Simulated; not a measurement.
**Screened interactions in Tl2AuF6 (started from the K2PtCl6 type) (Fm-3m)**

Aim: U, U′ and J for the Au eg shell of Tl2AuF6 (started from the K2PtCl6 type) (Fm-3m).

Main program and level: unnamed code; non-magnetic PBEsol, then constrained RPA, plane waves, PAW.

The structure was built from a prototype and need not be the compound's stable phase.

## 1. The structure

The structure is cubic, space group Fm-3m (No. 225). The conventional cell has a = 8.550 Å, b = 8.550 Å, c = 8.550 Å, α = 90.00°, β = 90.00°, γ = 90.00°. Nearest to Tl lie 12 F at 3.03 Å. Nearest to Au lie 6 F at 2.01 Å. F has 1 Au at 2.01 Å nearest. Farther neighbours and most contacts between anions are not listed.

As a file:

```cif
data_structure
_symmetry_space_group_name_H-M 'P 1'
_symmetry_Int_Tables_number 1
_cell_length_a 6.0460
_cell_length_b 6.0460
_cell_length_c 6.0460
_cell_angle_alpha 60.000
_cell_angle_beta 60.000
_cell_angle_gamma 60.000
_cell_volume 156.27
loop_
_atom_site_label
_atom_site_type_symbol
_atom_site_fract_x
_atom_site_fract_y
_atom_site_fract_z
_atom_site_occupancy
Tl1 Tl 0.25000 0.25000 0.25000 1
Tl2 Tl 0.75000 0.75000 0.75000 1
Au3 Au 0.00000 0.00000 0.00000 1
F4 F 0.23482 0.23482 0.76518 1
F5 F 0.76518 0.76518 0.23482 1
F6 F 0.23482 0.76518 0.23482 1
F7 F 0.76518 0.23482 0.76518 1
F8 F 0.76518 0.23482 0.23482 1
F9 F 0.23482 0.76518 0.76518 1
```

The structure was relaxed with PBEsol. The structure type comes from a generator and need not be one that this composition takes. The structure was generated from a model, not taken from a measurement. The runs that relaxed it are not among those shown. The program's search for lower electronic states was switched off, so nothing shows that the state found is the lowest. Spin-orbit coupling is left out unless a step names it. The default PAW set here is soft_2. Its files were made with PBE.

## 2. PBEsol bands and orbital weights

This step: DFT, PBEsol, plane waves, PAW.

input.yaml

```yaml
crystal:
  lattice:
    - [4.27515825, 0.0, 4.27515825]
    - [4.27515825, 4.27515825, 0.0]
    - [0.0, 4.27515825, 4.27515825]
  atoms:
    - { symbol: Tl, position: [0.25, 0.25, 0.25] }
    - { symbol: Tl, position: [0.75, 0.75, 0.75] }
    - { symbol: Au, position: [0.0, 0.0, 0.0] }
    - { symbol: F, position: [0.234818491, 0.234818491, 0.765181509] }
    - { symbol: F, position: [0.765181509, 0.765181509, 0.234818491] }
    - { symbol: F, position: [0.234818491, 0.765181509, 0.234818491] }
    - { symbol: F, position: [0.765181509, 0.234818491, 0.765181509] }
    - { symbol: F, position: [0.765181509, 0.234818491, 0.234818491] }
    - { symbol: F, position: [0.234818491, 0.765181509, 0.765181509] }
kpoints:
  mp_grid: { grid: [8, 8, 8] }
  band_path:
    path:
      - [[0.0, 0.0, 0.0], [0.5, 0.0, 0.5], [0.625, 0.25, 0.625]]
      - [[0.375, 0.375, 0.75], [0.0, 0.0, 0.0], [0.5, 0.5, 0.5], [0.5, 0.25, 0.75], [0.5, 0.0, 0.5]]
    npoints: 10
hamiltonian:
  xc: pbesol
scf:
  occupations: { method: gaussian, width: 0.08 }
  n_extra_bands: 19
  max_iter: 150
  lower_state_search: "off"
output:
  eigenvalues: true
  forces: true
  stress: true
  fatbands: true
  write_density: true
  write_potential: true
  elf: true
  volumetric_format: npy
```

The run is started by

```bash
$ dft run input.yaml --threads 4 --pin off --max-ram 14745MiB --backend cpu --events-out ev --progress --plain --runs-dir out
```

Numbers of over 12 decimals in the logs are rounded to 6 here.

The program printed:

```text
scf.n_extra_bands = 19 over 44 filled bands (N_el = 87.0): the run solves 63 bands
Engine: dft, aarch64-unknown-linux-gnu
Pseudopotentials: kind: paw
Pseudopotential: Tl, paw, valence charge 13, recommended cutoff 420 eV (normal), Tl.paw
Pseudopotential: Au, paw, valence charge 19, recommended cutoff 420 eV (normal), Au.paw
Pseudopotential: F, paw, valence charge 7, recommended cutoff 420 eV (normal), F.paw
Functional definition: PBEsol
  exchange = pbesol_x
  correlation = pbesol_c
Crystal: 9 atoms, lattice volume = 156.274 Å³
Basis set: ecut = 420 eV, 3119 PW (Γ), exchange–correlation on 90×90×90 points (8 copies of the dense FFT grid, shifted against one another)
Bands: 63, of which v1, the nominal top of the filled ones, is band 44 counted from 1 (43 counted from 0)
Symmetry: 48 space group operations
Space group: Fm-3m (ITA 225), of the structure as read, at distance tolerance 5.4e-5 Å
k-points: 29 of 512
Non-local potential: Tl, projectors of the file, l = 0: 2, l = 1: 2, l = 2: 2, l = 3: 1
Non-local potential: Au, projectors of the file, l = 0: 3, l = 1: 2, l = 2: 2, l = 3: 1
Non-local potential: F, projectors of the file, l = 0: 2, l = 1: 2, l = 2: 1
PAW form: soft (Blöchl's): semilocal exchange-correlation on the pseudo side does not see the compensation charge
PAW frozen core: Tl, regenerated for the run's functional, and the local potential with it (the file was generated under x = pbe(κ = 0.804, μ = 0.219515), c = pbe(β = 0.066725))
PAW frozen core: Au, regenerated for the run's functional, and the local potential with it (the file was generated under x = pbe(κ = 0.804, μ = 0.219515), c = pbe(β = 0.066725))
PAW frozen core: F, regenerated for the run's functional, and the local potential with it (the file was generated under x = pbe(κ = 0.804, μ = 0.219515), c = pbe(β = 0.066725))
PAW one-centre angular grid: Tl, 590 points (default); XC on 64 Gauss nodes
PAW one-centre angular grid: Au, 590 points (default); XC on 64 Gauss nodes
PAW one-centre angular grid: F, 110 points (default); XC on 64 Gauss nodes
Initial density: superposition of atomic densities (neutral atoms: chi_scale 0, normalization atom), corrected by the library's trained network
Initial wavefunctions: pseudopotential atomic-orbital guess
Functional: x = pbesol(κ = 0.804, μ = 0.123457), c = pbesol(β = 0.046)
SCF iter   1: F=—  HF=-40396.203934 eV  |F-HF|=—  |Δ(HF+E_count)|=         —  Δρ=1.39e-2  dr2=2.11e-1  ethr=1.77e-3  ⟨swp⟩=5.5  Hψ=7055  notcnv=0  defer=242
preconditioner: auto → LDOS  [metal: Δε(μ)=0.011 eV  Ē_g=17.539 eV  σ=0.080 eV  W_gap=0.08  n_scr=50 (ndim 8)  ℏωp=26.4 eV  f_vac=0.106  D(μ)=6.47/eV (n_scr^D=58)  β→1.0]
SCF iter   2: F=—  HF=-40396.187335 eV  |F-HF|=—  |Δ(HF+E_count)|=   1.66e-2  Δρ=1.06e-2  dr2=1.03e-1  ethr=2.42e-4  ⟨swp⟩=2.0  Hψ=3509  notcnv=0  defer=319
SCF iter   3: F=—  HF=-40396.164196 eV  |F-HF|=—  |Δ(HF+E_count)|=   2.31e-2  Δρ=4.85e-3  dr2=4.15e-2  ethr=1.19e-4  ⟨swp⟩=2.0  Hψ=2871  notcnv=0  defer=319
SCF iter   4: F=—  HF=-40396.160673 eV  |F-HF|=—  |Δ(HF+E_count)|=   3.52e-3  Δρ=3.29e-3  dr2=1.97e-2  ethr=4.77e-5  ⟨swp⟩=1.0  Hψ=1508  notcnv=0  defer=319
SCF iter   5: F=—  HF=-40396.157075 eV  |F-HF|=—  |Δ(HF+E_count)|=   3.60e-3  Δρ=8.68e-4  dr2=1.63e-3  ethr=2.26e-5  ⟨swp⟩=3.0  Hψ=2746  notcnv=0  defer=319
SCF iter   6: F=—  HF=-40396.156812 eV  |F-HF|=—  |Δ(HF+E_count)|=   2.62e-4  Δρ=2.60e-4  dr2=1.29e-4  ethr=1.88e-6  ⟨swp⟩=2.0  Hψ=2627  notcnv=0  defer=319
SCF iter   7: F=—  HF=-40396.156811 eV  |F-HF|=—  |Δ(HF+E_count)|=   1.55e-6  Δρ=9.36e-5  dr2=1.38e-5  ethr=1.48e-7  ⟨swp⟩=2.0  Hψ=2588  notcnv=0  defer=319
SCF iter   8: F=—  HF=-40396.156958 eV  |F-HF|=—  |Δ(HF+E_count)|=   1.48e-4  Δρ=2.07e-5  dr2=5.51e-7  ethr=1.58e-8  ⟨swp⟩=2.0  Hψ=2109  notcnv=0  defer=319
SCF iter   9: F=-40396.156959 eV  HF=-40396.156958 eV  |F-HF|=3.93e-8  |Δ(HF+E_count)|=   4.06e-7  Δρ=2.10e-6  dr2=1.28e-8  ethr=1.15e-10  ⟨swp⟩=18.2  Hψ=15228  notcnv=0
SCF 1 converged in 9 iterations: F = -40396.156959 eV  dr2 = 1.28e-8
  greatest PAW one-centre occupation: 1.002 electrons in one spin orbital (limit 2), on the Au atom at site 2 (counted from 0), in its partial waves of l = 0
NSCF: frozen V_eff on 62 k-points
SCF converged after 9 iterations
Free energy (F): -40396.156959 eV
Harris-Foulkes:  -40396.156958 eV  (|F-HF|=3.93e-8)
Internal energy: -40396.134914 eV  (E = F + TS)
E sigma→0 (E₀):  -40396.145936 eV
Entropy (-TS):   -0.022044 eV (-2.449 meV/atom)
Fermi energy:    5.347426 eV
--- Per-component energies (eV) ---
  E_band       = -768.944819
  E_kinetic    = 2486.828555
  E_local      = -9189.381490  (includes V_loc(G=0)·N_el)
  E_nonlocal   = 1160.327161
  E_hartree    = 3610.617531
  E_xc         = -1150.974429
  E_vxc        = -1159.850075  (∫ρ·V_xc dr)
  E_paw        = -30751.116297  (= ΣΔE_a)
  E_vpaw       = -1288.114458  (= ΣTr[D̂ρ^β])
  E_aug_tail   = 0.014177  (compensation charges beyond the density's cutoff)
  E_ewald      = -6563.090787
  E_core_change = 0.640665  (= ΣΔE_core)
  E_smearing   = -0.022044  (= −TS)
  E_closure    = -0.000000  (closes the sum)
  Σ components = -40396.156959   (vs F -40396.156959, Δ=0.00e0)
--- Forces (eV/Å), atoms counted from 1 ---
  atom   1  Tl    -0.00000000     0.00000000     0.00000000
  atom   2  Tl     0.00000000    -0.00000000    -0.00000000
  atom   3  Au    -0.00000000     0.00000000     0.00000000
  atom   4  F      0.00022347     0.00000000     0.00000000
  atom   5  F     -0.00022347     0.00000000     0.00000000
  atom   6  F     -0.00000000     0.00000000     0.00022347
  atom   7  F     -0.00000000     0.00000000    -0.00022347
  atom   8  F     -0.00000000     0.00022347    -0.00000000
  atom   9  F     -0.00000000    -0.00022347    -0.00000000
  max |Σ_I F_I| component: 1.92e-17 eV/Å
--- Stress (GPa, compression-positive) ---
        0.016701      -0.000000       0.000000
       -0.000000       0.016701      -0.000000
        0.000000      -0.000000       0.016701
  P = ⅓ Tr σ = 0.0167 GPa (0.167 kbar)
--- Band table (eV; the first three rows and the last of 29) ---
  k-point 0: bands = [... 40 lower, 2.5752, 2.5752, 2.5752, 5.5781, 5.5781, 10.7561, 10.7561, 10.7561, ... 15 higher]
  k-point 1: bands = [... 40 lower, 2.6303, 2.6303, 2.9173, 5.5590, 5.5590, 10.5435, 10.7291, 10.7291, ... 15 higher]
  k-point 2: bands = [... 40 lower, 2.7412, 2.7412, 3.3433, 5.5133, 5.5133, 10.0560, 10.5679, 10.6877, ... 15 higher]
  k-point 28: bands = [... 40 lower, 3.0815, 3.8750, 3.8750, 5.2411, 5.4875, 8.6612, 9.1809, 10.5835, ... 15 higher]
```

Run time: 15 s. Hardware: 4 threads of Arm Neoverse V1, shared host; peak memory 0.76 GiB; 57 s of CPU time.

Numbers from this step:

| Quantity | Value |
| --- | --- |
| pressure | 0.01670 GPa |

Electronic bands along the path, in eV, zero at the Fermi level:

```
    point  band 41  band 42  band 43  band 44  band 45  band 46  band 47  band 48
        Γ    -2.77    -2.77    -2.77     0.23     0.23     5.41     5.41     5.41
  halfway    -2.49    -2.49    -1.88     0.03     0.23     4.37     4.76     4.76
        X    -2.26    -1.67    -1.35    -0.25     0.23     3.00     4.27     4.27
  halfway    -2.28    -1.63    -1.37    -0.21     0.21     3.07     4.23     4.33
        U    -2.31    -1.56    -1.44    -0.13     0.17     3.26     4.20     4.52
jump to K    -2.31    -1.56    -1.44    -0.13     0.17     3.26     4.20     4.52
  halfway    -2.55    -2.23    -1.85     0.12     0.15     4.44     4.91     5.03
        Γ    -2.77    -2.77    -2.77     0.23     0.23     5.41     5.41     5.41
  halfway    -2.61    -2.61    -2.00     0.17     0.17     4.71     5.22     5.34
        L    -2.48    -1.90    -1.58     0.10     0.10     4.13     4.56     5.47
  halfway    -2.38    -1.67    -1.54     0.00     0.12     3.70     4.19     5.17
        W    -2.27    -1.47    -1.47    -0.11     0.14     3.31     3.83     5.24
  halfway    -2.26    -1.60    -1.38    -0.18     0.19     3.13     4.08     4.52
        X    -2.26    -1.67    -1.35    -0.25     0.23     3.00     4.27     4.27
```

Of the projections kept (Au 5d, F 2p), the largest for each band there; the rest of the weight can lie on other orbitals:

```csv
point,band 41,band 42,band 43,band 44,band 45,band 46,band 47,band 48
Γ,F 2p 0.49,F 2p 0.49,F 2p 0.49,F 2p 0.55,F 2p 0.55,F 2p 0.13,F 2p 0.13,F 2p 0.13
X,F 2p 0.65,F 2p 0.48,F 2p 0.49,F 2p 0.47,F 2p 0.55,F 2p 0.09,F 2p 0.11,F 2p 0.11
U,F 2p 0.64,F 2p 0.50,F 2p 0.50,F 2p 0.50,F 2p 0.55,F 2p 0.10,F 2p 0.08,F 2p 0.10
K,F 2p 0.64,F 2p 0.50,F 2p 0.50,F 2p 0.50,F 2p 0.55,F 2p 0.10,F 2p 0.08,F 2p 0.10
Γ,F 2p 0.49,F 2p 0.49,F 2p 0.49,F 2p 0.55,F 2p 0.55,F 2p 0.13,F 2p 0.13,F 2p 0.13
L,F 2p 0.59,F 2p 0.45,F 2p 0.55,F 2p 0.54,F 2p 0.54,F 2p 0.07,F 2p 0.02,F 2p 0.09
```

Valence density in the ac plane of the conventional cell at fractional y = 0.000, with atoms of Au and F within 0.2 Å of it. It is the smooth field of the valence electrons, not physical close to the nuclei.

Ten even steps from '0' (0 e/Å³) to '9' (13 e/Å³), each cell a mean:
```
851026510000000003630037
320001100000000000110013
000000000000000000000000
100000000000000000000000
520000000001100000000013
930000000015620000000016
410000000016830000000003
000000000002210000000000
000000000000000000000000
000000000001100000000000
000001320025530013200000
000004951038951028610000
000003630037851026510000
000000110013320001100000
000000000000000000000000
000000000000100000000000
100000000013520000000001
620000000016930000000015
830000000003410000000016
210000000000000000000002
000000000000000000000000
100000000000000000000001
530013200000000001320025
951028610000000004951038
```
Columns run along a (8.6 Å), rows up along c (8.6 Å), edges of the conventional cell, whose origin can differ from the input's. Atoms in or near the plane, at fractional coordinates: Au at (0.00, 0.00), Au at (0.50, 0.50), F at (0.23, 0.00), F at (0.73, 0.50), F at (0.27, 0.50), F at (0.77, 0.00), F at (0.00, 0.23), F at (0.50, 0.73), F at (0.00, 0.77), F at (0.50, 0.27).

Electrostatic potential energy in the ac plane of the conventional cell at fractional y = 0.000, with atoms of Au and F within 0.2 Å of it. With pseudopotentials it is smooth inside the atoms' cores, unlike the true potential.

Ten even steps from '_' (-44 eV) to '@' (12 eV), each cell a mean:
```
____--##==....**@@@@@@@@@@@@@@@@%%--..::****..__
__::**%%%%****@@@@@@@@@@@@@@@@@@@@##++##%%##==..
++##%%@@@@@@@@@@@@@@@@@@@@@@@@@@@@@@@@@@@@%%##**
++##@@@@@@@@@@@@@@@@@@@@@@@@@@@@@@@@@@@@@@@@%%**
..==@@@@@@@@@@@@@@@@@@**++##@@@@@@@@@@@@@@@@##::
__--%%@@@@@@@@@@@@@@**....--@@@@@@@@@@@@@@@@++..
::++@@@@@@@@@@@@@@@@**..__--%%@@@@@@@@@@@@@@##--
%%@@@@@@@@@@@@@@@@@@%%==::**@@@@@@@@@@@@@@@@@@%%
@@@@@@@@@@@@@@@@@@@@%%####%%%%@@@@@@@@@@@@@@@@@@
@@@@@@@@@@@@%%@@@@%%**----++##%%@@%%@@@@@@@@@@@@
@@@@@@@@@@++--==####::____..++%%**----##@@@@@@@@
@@@@@@@@%%::__..++++________--##::__..++@@@@@@@@
@@@@@@@@%%--..::****..______--##==....**@@@@@@@@
@@@@@@@@@@##++##%%##==..__::**%%%%****@@@@@@@@@@
@@@@@@@@@@@@@@@@@@%%##**++##%%@@@@@@@@@@@@@@@@@@
@@@@@@@@@@@@@@@@@@@@%%**++##@@@@@@@@@@@@@@@@@@@@
++##@@@@@@@@@@@@@@@@##::..==@@@@@@@@@@@@@@@@@@**
..--@@@@@@@@@@@@@@@@++..__--%%@@@@@@@@@@@@@@**..
__--%%@@@@@@@@@@@@@@##--::++@@@@@@@@@@@@@@@@**..
::**@@@@@@@@@@@@@@@@@@%%%%@@@@@@@@@@@@@@@@@@%%==
##%%%%@@@@@@@@@@@@@@@@@@@@@@@@@@@@@@@@@@@@@@%%##
--++##%%@@%%@@@@@@@@@@@@@@@@@@@@@@@@%%@@@@%%**--
__..++%%**----##@@@@@@@@@@@@@@@@@@++--==####::__
____--##::__..++@@@@@@@@@@@@@@@@%%::__..++++____
```
Columns run along a (8.6 Å; values clipped at the 3rd and 97th percentile), rows up along c (8.6 Å), edges of the conventional cell, whose origin can differ from the input's. Atoms in or near the plane, at fractional coordinates: Au at (0.00, 0.00), Au at (0.50, 0.50), F at (0.23, 0.00), F at (0.73, 0.50), F at (0.27, 0.50), F at (0.77, 0.00), F at (0.00, 0.23), F at (0.50, 0.73), F at (0.00, 0.77), F at (0.50, 0.27).

(Part 1 of 2 ends here.)

[Paths, hosts, dates, memory and timing lines, banners, echoed tables and standing remarks are left out of the program output.]

[Logs are printed without paths, hosts, clocks, repeated set-up lines and the standing remarks that a program may print on its own settings, such as how far it seeks lower states.]

[Runs of the session that timed out or met a known fault of the program may be left out.]

[Hosts, paths, dates, database ids (printed as entryN), source tags and the programs' standing remarks are cut or masked in the printed files.]
